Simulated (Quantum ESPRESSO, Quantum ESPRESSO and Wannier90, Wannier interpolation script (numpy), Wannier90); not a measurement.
**Berry curvature and Hall response of 1T CrFI monolayer**

How large a transverse current does the Berry curvature of 1T CrFI monolayer drive, and how does it follow the filling?

Calculated with Quantum ESPRESSO and Wannier90; PBE, plane waves, spinors with spin–orbit coupling; Wannier interpolation.

### 1. The starting structure

The cell holds 3 atoms: 1 Cr, 1 F and 1 I. Its edges and angles: a = 3.252 Å, b = 3.252 Å, c = 15.870 Å, α = 90.0°, β = 90.0°, γ = 120.0°. own sheet built from covalent radii, 13 A of vacuum; start for a relaxation. Vacuum lies along c.

 

### 2. Coarse relaxation

The built sheet is only a guess, so atoms and in-plane cell are relaxed first, cheaply: no spin–orbit coupling and a coarse mesh. The height of the cell is held.

File relax.in:

```
&control
  calculation = 'vc-relax', prefix = 'w', outdir = './tmp', pseudo_dir = './pseudo', forc_conv_thr = 2e-03, etot_conv_thr = 1e-5, nstep = 45
/
&system
  ibrav = 0, nat = 3, ntyp = 3
  ecutwfc = 85
  occupations = 'smearing', smearing = 'fd', degauss = 0.003675
  nspin = 2
  starting_magnetization(1) = 0.321
/
&electrons
  conv_thr = 1e-09, mixing_beta = 0.4, electron_maxstep = 100
/
&ions
/
&cell
  cell_dofree = '2Dxy', press_conv_thr = 2.0
/
CELL_PARAMETERS angstrom
 3.2516400000 0.0000000000 0.0000000000
 -1.6258200000 2.8160030000 0.0000000000
 0.0000000000 0.0000000000 15.8700000000
ATOMIC_SPECIES
 Cr 1.0 Cr.upf
 F 1.0 F.upf
 I 1.0 I.upf
ATOMIC_POSITIONS crystal
 Cr 0.0000000000 0.0000000000 0.5226822100
 F 0.3333333300 0.6666666700 0.5790418300
 I 0.6666666700 0.3333333300 0.3982759600
K_POINTS automatic
 6 6 1 0 0 0
```

Command:

```sh
$ OMP_NUM_THREADS=1 mpirun -n 4 pw.x -nk 4 -in relax.in > relax.out
```

Output:

```text
[excerpt: banner, timings and solver notes left out]
Program PWSCF v.7.5 starts
     bravais-lattice index     =            0
     lattice parameter (alat)  =       6.1447  a.u.
     unit-cell volume          =     980.6389 (a.u.)^3
     number of atoms/cell      =            3
     number of atomic types    =            3
     number of electrons       =        28.00
     number of Kohn-Sham states=           18
[...]
Called by *egterg:
     Called by h_psi:
                                        0.00s GPU  (    2109 calls)
     General routines
     Parallel routines
=------------------------------------------------------------------------------=
   JOB DONE.
=------------------------------------------------------------------------------=
=------------------------------------------------------------------------------=
   JOB DONE.
=------------------------------------------------------------------------------=
[key lines of the parts left out:]
!    total energy              =    -253.25157123 Ry
total magnetization       =     4.00 Bohr mag/cell
the Fermi energy is     0.1380 ev
convergence has been achieved in  15 iterations
```

Elapsed: 4.7 min, on 4 MPI ranks of Arm Neoverse V1, shared host.

Over 12 geometries the lattice constant goes from 3.252 to 3.601 Å and the thickness between the outer atoms from 2.87 to 2.66 Å; the total force ends at 0.021 eV/Å.

### 3. Relaxation

A finer mesh and a tighter force limit carry the relaxation on; a new start also renews the basis for the changed cell.

File relax.in:

```
&control
  calculation = 'vc-relax', prefix = 'w', outdir = './tmp', pseudo_dir = './pseudo', forc_conv_thr = 4e-04, etot_conv_thr = 1e-5, nstep = 45
/
&system
  ibrav = 0, nat = 3, ntyp = 3
  ecutwfc = 85
  occupations = 'smearing', smearing = 'fd', degauss = 0.003675
  nspin = 2
  starting_magnetization(1) = 0.321
/
&electrons
  conv_thr = 1e-09, mixing_beta = 0.4, electron_maxstep = 100
/
&ions
/
&cell
  cell_dofree = '2Dxy', press_conv_thr = 0.5
/
CELL_PARAMETERS angstrom
 3.6010610383 0.0000000000 0.0000000000
 -1.8005305192 3.1186103398 0.0000000000
 0.0000000000 0.0000000000 15.8700000000
ATOMIC_SPECIES
 Cr 1.0 Cr.upf
 F 1.0 F.upf
 I 1.0 I.upf
ATOMIC_POSITIONS crystal
 Cr 0.0000000000 0.0000000000 0.5214061682
 F 0.3333333333 0.6666666667 0.5731307910
 I 0.6666666667 0.3333333333 0.4054630408
K_POINTS automatic
 7 7 1 0 0 0
```

Output:

```text
[excerpt: banner, timings and solver notes left out]
[banner, memory and clock lines left out]
     bravais-lattice index     =            0
     lattice parameter (alat)  =       6.8050  a.u.
     unit-cell volume          =    1202.7216 (a.u.)^3
     number of atoms/cell      =            3
     number of atomic types    =            3
     number of electrons       =        28.00
[...]
0.00000644   0.00000000  -0.00000000            0.95        0.00       -0.00
   0.00000000   0.00000644   0.00000000            0.00        0.95        0.00
   0.00000000  -0.00000000  -0.00000377            0.00       -0.00       -0.55
     XML data file, charge density, pseudopotentials, collected wavefunctions
                                        0.00s GPU  (    2031 calls)
                                        0.00s GPU  (    2031 calls)
[key lines of the parts left out:]
!    total energy              =    -253.25419957 Ry
total magnetization       =     4.00 Bohr mag/cell
the Fermi energy is    -0.1818 ev
convergence has been achieved in  14 iterations
```

Run time: 5.1 min. Hardware: 4 MPI ranks; 20 min of CPU time.

Over 13 geometries the lattice constant goes from 3.601 to 3.701 Å and the thickness between the outer atoms from 2.66 to 2.57 Å; the total force ends at 0.0091 eV/Å.

### 4. The state with spin–orbit coupling

Without spin–orbit coupling the anomalous Hall conductivity of a collinear magnet vanishes, so the run uses two-component states. It also sets the energy scale for the windows of the Wannier step. With the coupling on, the direction of the moments lowers the symmetry and decides which components may be finite.

Starting order: parallel moments, majority spin along (0.00, 0.00, 1.00).

File scf.in:

```
&control
  calculation = 'scf', prefix = 'w', outdir = './tmp', pseudo_dir = './pseudo'
/
&system
  ibrav = 0, nat = 3, ntyp = 3
  ecutwfc = 80
  occupations = 'smearing', smearing = 'fd', degauss = 0.003675
  nbnd = 39
  noncolin = .true., lspinorb = .true.
  starting_magnetization(1) = 0.321, angle1(1) = 0.0000, angle2(1) = 0.0000
/
&electrons
  conv_thr = 1e-09, mixing_beta = 0.7, mixing_mode = 'TF', electron_maxstep = 100
/
CELL_PARAMETERS angstrom
 3.70147903 0.00000000 0.00000000
 -1.85073951 3.20557487 0.00000000
 0.00000000 0.00000000 15.87000000
ATOMIC_SPECIES
 Cr 1.0 Cr.upf
 F 1.0 F.upf
 I 1.0 I.upf
ATOMIC_POSITIONS crystal
 Cr -0.00000000 -0.00000000 0.52128903
 F 0.33333333 0.66666667 0.57032208
 I 0.66666667 0.33333333 0.40838888
K_POINTS automatic
 7 7 1 0 0 0
```

Command:

```sh
$ OMP_NUM_THREADS=1 mpirun -n 4 pw.x -nk 4 -in scf.in > scf.out
```

Output:

```text
[excerpt: banner, timings and solver notes left out]
[banner, memory and clock lines left out]
     bravais-lattice index     =            0
     lattice parameter (alat)  =       6.9948  a.u.
     unit-cell volume          =    1270.7343 (a.u.)^3
     number of atoms/cell      =            3
     number of atomic types    =            3
     number of electrons       =        28.00
     number of Kohn-Sham states=           39
     kinetic-energy cutoff     =      80.0000  Ry
     charge density cutoff     =     320.0000  Ry
     scf convergence threshold =      1.0E-09
     mixing beta               =       0.7000
     number of iterations used =            8  TF        mixing
     Exchange-correlation= PBE
                           (   1   4   3   4   0   0   0)
     Noncollinear calculation with spin-orbit
     celldm(1)=   6.994782  celldm(2)=   0.000000  celldm(3)=   0.000000
     celldm(4)=   0.000000  celldm(5)=   0.000000  celldm(6)=   0.000000
     crystal axes: (cart. coord. in units of alat)
               a(1) = (   1.000000   0.000000   0.000000 )
               a(2) = (  -0.500000   0.866025   0.000000 )
               a(3) = (   0.000000   0.000000   4.287475 )
     reciprocal axes: (cart. coord. in units 2 pi/alat)
               b(1) = (  1.000000  0.577350 -0.000000 )
               b(2) = (  0.000000  1.154701  0.000000 )
               b(3) = (  0.000000 -0.000000  0.233237 )
     PseudoPot. # 1 for Cr read from file:
     ./pseudo/Cr.upf
     Pseudo is Norm-conserving + core correction, Zval = 14.0
     Generated using ONCVPSP code by D. R. Hamann
     PseudoPot. # 2 for F  read from file:
     ./pseudo/F.upf
     Pseudo is Norm-conserving + core correction, Zval =  7.0
     Generated using ONCVPSP code by D. R. Hamann
     PseudoPot. # 3 for I  read from file:
     ./pseudo/I.upf
     Pseudo is Norm-conserving + core correction, Zval =  7.0
     Generated using ONCVPSP code by D. R. Hamann
     atomic species   valence    mass     pseudopotential
     Cr               14.00     1.00000     Cr( 1.00)
     F                 7.00     1.00000     F ( 1.00)
     I                 7.00     1.00000     I ( 1.00)
      6 Sym. Ops. (no inversion) found
   Cartesian axes
     site n.     atom                  positions (alat units)
         1        Cr     tau(   1) = (   0.0000000   0.0000000   2.2350139  )
[... cut ...]
    -1.6469  -1.3788  -1.2485  -0.4956   0.0790   1.8481   2.3031   2.5571
     2.7214   2.9408   3.3189   4.1067   5.1929   5.5386   5.7064
          k = 0.2857 0.4949 0.0000 ( 15380 PWs)   bands (ev):
   -73.0433 -69.0330 -44.8911 -44.5709 -44.1629 -40.7282 -40.3757 -40.1050
   -23.9974 -23.9414 -13.3950 -13.3338  -6.5007  -6.2973  -6.2809  -6.1147
    -6.0558  -5.7146  -5.0985  -4.9341  -4.4524  -4.0681  -3.7878  -3.4742
    -1.6467  -1.3574  -1.1926  -0.7658   0.1754   1.9946   2.2547   2.4285
     2.6999   3.0344   3.8089   4.6766   5.3735   5.4842   5.9069
          k =-0.1429 0.2474 0.0000 ( 15320 PWs)   bands (ev):
   -73.0438 -69.0336 -44.8873 -44.5721 -44.1562 -40.7194 -40.3775 -40.0998
   -24.0330 -23.9739 -14.0498 -14.0080  -6.4815  -6.2121  -6.1172  -5.8920
    -5.8636  -5.6502  -4.4702  -4.0902  -3.8311  -3.4826  -2.9190  -2.4288
    -1.6527  -1.3135  -1.2594  -0.3953  -0.0635   1.9233   2.2633   2.3300
     2.4324   2.5070   2.6936   3.3343   4.2498   4.4944   4.8372
          k =-0.1429 0.4124 0.0000 ( 15375 PWs)   bands (ev):
   -73.0435 -69.0332 -44.8907 -44.5713 -44.1594 -40.7233 -40.3763 -40.1053
   -24.0109 -23.9517 -13.6499 -13.5959  -6.5808  -6.3316  -6.1409  -5.9360
    -5.9060  -5.7586  -5.1390  -4.7920  -3.9246  -3.6890  -3.3388  -3.0793
    -1.6734  -1.3493  -1.1989  -0.4296  -0.1481   1.8840   2.3138   2.4428
     2.5782   2.7718   3.4566   4.3712   4.4641   4.9739   5.4562
          k =-0.1429 0.5774 0.0000 ( 15372 PWs)   bands (ev):
   -73.0433 -69.0331 -44.8922 -44.5710 -44.1608 -40.7250 -40.3758 -40.1077
   -24.0011 -23.9419 -13.4435 -13.3814  -6.7371  -6.4674  -6.1947  -6.0249
    -5.9897  -5.8791  -5.2041  -4.9345  -4.0150  -3.8207  -3.4517  -3.2651
    -1.6664  -1.4052  -1.1827  -0.4629   0.0668   1.8530   2.2991   2.5773
     2.6807   2.9434   3.2885   4.1215   5.1822   5.5505   5.7112
          k =-0.2857 0.4949 0.0000 ( 15380 PWs)   bands (ev):
   -73.0433 -69.0330 -44.8928 -44.5709 -44.1609 -40.7249 -40.3757 -40.1088
   -23.9991 -23.9393 -13.3966 -13.3321  -6.5225  -6.3014  -6.2743  -6.0915
    -5.9307  -5.8547  -5.2403  -4.7911  -4.2957  -4.2275  -3.7713  -3.4896
    -1.6714  -1.3877  -1.1203  -0.7287   0.1659   2.0170   2.2496   2.4451
     2.6420   3.0358   3.7755   4.6906   5.3560   5.4861   5.9185
     the Fermi energy is    -0.1696 ev
!    total energy              =    -253.24813740 Ry
     estimated scf accuracy    <          4.3E-10 Ry
     smearing contrib. (-TS)   =      -0.00140332 Ry
     internal energy E=F+TS    =    -253.24673408 Ry
     The total energy is F=E-TS. E is the sum of the following terms:
     one-electron contribution =    -822.53278809 Ry
     hartree contribution      =     414.52114075 Ry
     xc contribution           =     -45.65283320 Ry
     ewald contribution        =     200.41774646 Ry
     total magnetization       =    -0.00     0.00     4.00 Bohr mag/cell
     absolute magnetization    =     4.22 Bohr mag/cell
     convergence has been achieved in  31 iterations
     XML data file, charge density, pseudopotentials, collected wavefunctions
                                        0.00s GPU  (     664 calls)
                                        0.00s GPU  (     664 calls)
```

Elapsed: 3.7 min, on 4 MPI ranks.

This step gave:

```yaml
fermi_energy: -0.1696 eV
magnetization: 0, 0, 4 μB
absolute_magnetization: 4.22 μB
```

Spin moment in the sphere by atom:

| atom | x (μB) | y (μB) | z (μB) | size |
| --- | --- | --- | --- | --- |
| Cr1 | 0.00 | 0.00 | 3.40 | 3.40 |
| F2 | 0.00 | 0.00 | 0.03 | 0.03 |
| I3 | 0.00 | 0.00 | -0.09 | 0.09 |

The run ends ferromagnetic, in the typed pattern.

### 5. States along a path

A path that lies mostly off the mesh serves as the test of the interpolation.

File bands.in:

```
&control
  calculation = 'bands', prefix = 'w', outdir = './tmp', pseudo_dir = './pseudo', verbosity = 'low'
/
&system
  ibrav = 0, nat = 3, ntyp = 3
  ecutwfc = 80
  occupations = 'smearing', smearing = 'fd', degauss = 0.003675
  nbnd = 39
  noncolin = .true., lspinorb = .true.
  starting_magnetization(1) = 0.321, angle1(1) = 0.0000, angle2(1) = 0.0000
/
&electrons
  conv_thr = 1e-09, mixing_beta = 0.7, mixing_mode = 'TF', electron_maxstep = 100, diago_full_acc = .true.
/
CELL_PARAMETERS angstrom
 3.70147903 0.00000000 0.00000000
 -1.85073951 3.20557487 0.00000000
 0.00000000 0.00000000 15.87000000
ATOMIC_SPECIES
 Cr 1.0 Cr.upf
 F 1.0 F.upf
 I 1.0 I.upf
ATOMIC_POSITIONS crystal
 Cr -0.00000000 -0.00000000 0.52128903
 F 0.33333333 0.66666667 0.57032208
 I 0.66666667 0.33333333 0.40838888
K_POINTS crystal_b
4
 0.00000000 0.00000000 0.00000000 10
 0.50000000 -0.00000000 0.00000000 10
 0.33333333 0.33333333 0.00000000 10
 0.00000000 0.00000000 0.00000000 10
```

Command:

```sh
$ OMP_NUM_THREADS=1 mpirun -n 4 pw.x -nk 4 -in bands.in > bands.out
```

Output:

```text
[excerpt: banner, timings and solver notes left out]
[banner, memory and clock lines left out]
     bravais-lattice index     =            0
     lattice parameter (alat)  =       6.9948  a.u.
     unit-cell volume          =    1270.7343 (a.u.)^3
     number of atoms/cell      =            3
     number of atomic types    =            3
     number of electrons       =        28.00
     number of Kohn-Sham states=           39
     kinetic-energy cutoff     =      80.0000  Ry
     charge density cutoff     =     320.0000  Ry
     Exchange-correlation= PBE
[...]
2.1015   2.1900   2.8360   2.9317   3.5063   3.6618   4.0228
          k = 0.0000 0.0000 0.0000 ( 15253 PWs)   bands (ev):
   -73.0444 -69.0343 -44.8832 -44.5733 -44.1522 -40.7143 -40.3793 -40.0933
   -24.0625 -24.0033 -14.4790 -14.4463  -6.2065  -6.1847  -6.1432  -5.9187
    -5.9000  -5.8636  -4.2956  -4.1807  -2.3363  -2.0004  -1.9211  -1.6609
    -1.6498  -1.5290  -1.2762   0.2002   0.5680   1.2870   1.8227   2.0489
     2.0626   2.1019   2.8898   2.9710   3.4500   3.5784   3.9710
     XML data file, pseudopotentials, collected wavefunctions
                                        0.00s GPU  (     461 calls)
                                        0.00s GPU  (     461 calls)
```

Wall time 2.4 min (4 MPI ranks).

### 6. Non-self-consistent run

This interface needs every point of a uniform mesh, without symmetry, and many empty states for the outer window.

File nscf.in:

```
&control
  calculation = 'nscf', prefix = 'w', outdir = './tmp', pseudo_dir = './pseudo', verbosity = 'low'
/
&system
  ibrav = 0, nat = 3, ntyp = 3
  ecutwfc = 80
  occupations = 'smearing', smearing = 'fd', degauss = 0.003675
  nbnd = 102
  noncolin = .true., lspinorb = .true.
  starting_magnetization(1) = 0.321, angle1(1) = 0.0000, angle2(1) = 0.0000
  nosym = .true., noinv = .true.
/
&electrons
  conv_thr = 1e-09, mixing_beta = 0.7, mixing_mode = 'TF', electron_maxstep = 100, diago_full_acc = .true.
/
CELL_PARAMETERS angstrom
 3.70147903 0.00000000 0.00000000
 -1.85073951 3.20557487 0.00000000
 0.00000000 0.00000000 15.87000000
ATOMIC_SPECIES
 Cr 1.0 Cr.upf
 F 1.0 F.upf
 I 1.0 I.upf
ATOMIC_POSITIONS crystal
 Cr -0.00000000 -0.00000000 0.52128903
 F 0.33333333 0.66666667 0.57032208
 I 0.66666667 0.33333333 0.40838888
K_POINTS crystal
16
 0.0000000000 0.0000000000 0.0000000000 0.06250000
 0.0000000000 0.2500000000 0.0000000000 0.06250000
 0.0000000000 0.5000000000 0.0000000000 0.06250000
 ... (the rest of the uniform mesh)
```

Command:

```sh
$ OMP_NUM_THREADS=1 mpirun -n 4 pw.x -nk 4 -in nscf.in > nscf.out
```

Output:

```text
[excerpt: banner, timings and solver notes left out]
[banner, memory and clock lines left out]
     bravais-lattice index     =            0
     lattice parameter (alat)  =       6.9948  a.u.
     unit-cell volume          =    1270.7343 (a.u.)^3
     number of atoms/cell      =            3
     number of atomic types    =            3
     number of electrons       =        28.00
     number of Kohn-Sham states=          102
     kinetic-energy cutoff     =      80.0000  Ry
     charge density cutoff     =     320.0000  Ry
[...]
11.5966  11.7574  12.1301  12.2575  12.3360  12.6169  12.7467  13.0214
    13.0553  13.2952  13.5078  13.7832  14.8754  15.2079  15.3163  15.4721
    15.5214  15.7867  16.0767  16.1153  16.3820  16.3946  16.5644  16.7693
    16.8453  17.1909  17.3170  17.4549  17.6464  17.9281  17.9961  18.2319
    19.1461  19.3670  19.6960  20.0379  20.3565  20.5431
     the Fermi energy is    -0.0780 ev
     (compare with:    -0.1696 eV, computed in scf)
     XML data file, pseudopotentials, collected wavefunctions
                                        0.00s GPU  (     297 calls)
                                        0.00s GPU  (     297 calls)
```

Wall time 5.5 min (4 MPI ranks); 22 min of CPU time.

### 7. The interface to Wannier90

Overlaps between neighbouring points give spreads and the position operator; the spin matrices serve the spin current.

File pw2wan.in:

```
&inputpp
  outdir = './tmp', prefix = 'w', seedname = 'w'
  write_mmn = .true., write_amn = .true., write_spn = .true., spn_formatted = .true.
/
```

Command:

```sh
$ OMP_NUM_THREADS=1 mpirun -n 4 pw2wannier90.x -in pw2wan.in > pw2wannier90.out
```

Output:

```text
[excerpt: banner, timings and solver notes left out]
[banner, memory and clock lines left out]
     Reading nscf_save data
     ./tmp/w.save/
     IMPORTANT: XC functional enforced from input :
     Exchange-correlation= PBE
                           (   1   4   3   4   0   0   0)
     Any further DFT definition will be discarded
     Please, verify this is what you really want
     Reading collected, re-writing distributed wavefunctions
      Spin CASE ( non-collinear )
  Wannier mode is: standalone
  -----------------
  *** Reading nnkp
  -----------------
[...]
0.000000    0.000000    2.235018  2  1  1    1.000000
[... cut ...]
  *** Compute  A projections
  Number of local k points =       16
  AMN calculated
  ---------------
  *** Compute  M
  ---------------
  Number of local k points =       16
  MMN calculated
  ------------------
  *** Compute  Spin
  ------------------
  Number of local k points =       16
  SPIN calculated
  *** Orbital terms are not computed
  *** SHC terms are not computed
  ----------------
  *** Write bands
  ----------------
  *** Plot info is not printed
  *** Parity info is not printed
  ------------
  *** Stop pp
  ------------
     Internal routines:
     Internal routines:
```

Wall time 43 s (4 MPI ranks); 2.9 min of CPU time.

(Continued in part 2 of 3.)

[Logs and program files are shortened in this print: banners, set-up blocks, solver, clock and traceback lines can be left out without a mark of their own.]

[Logs are printed without paths, hosts, clocks, repeated set-up lines and the standing remarks that a program may print on its own settings, such as how far it seeks lower states.]

[Hosts, paths, dates, database ids (printed as entryN), source tags and the programs' standing remarks are cut or masked in the printed files.]

[Where a cell is said to come from a database of computed structures, the database is the Materials Project.]

[Lattice constants of own cells that a recipe calls measured were typed without a cited source.]
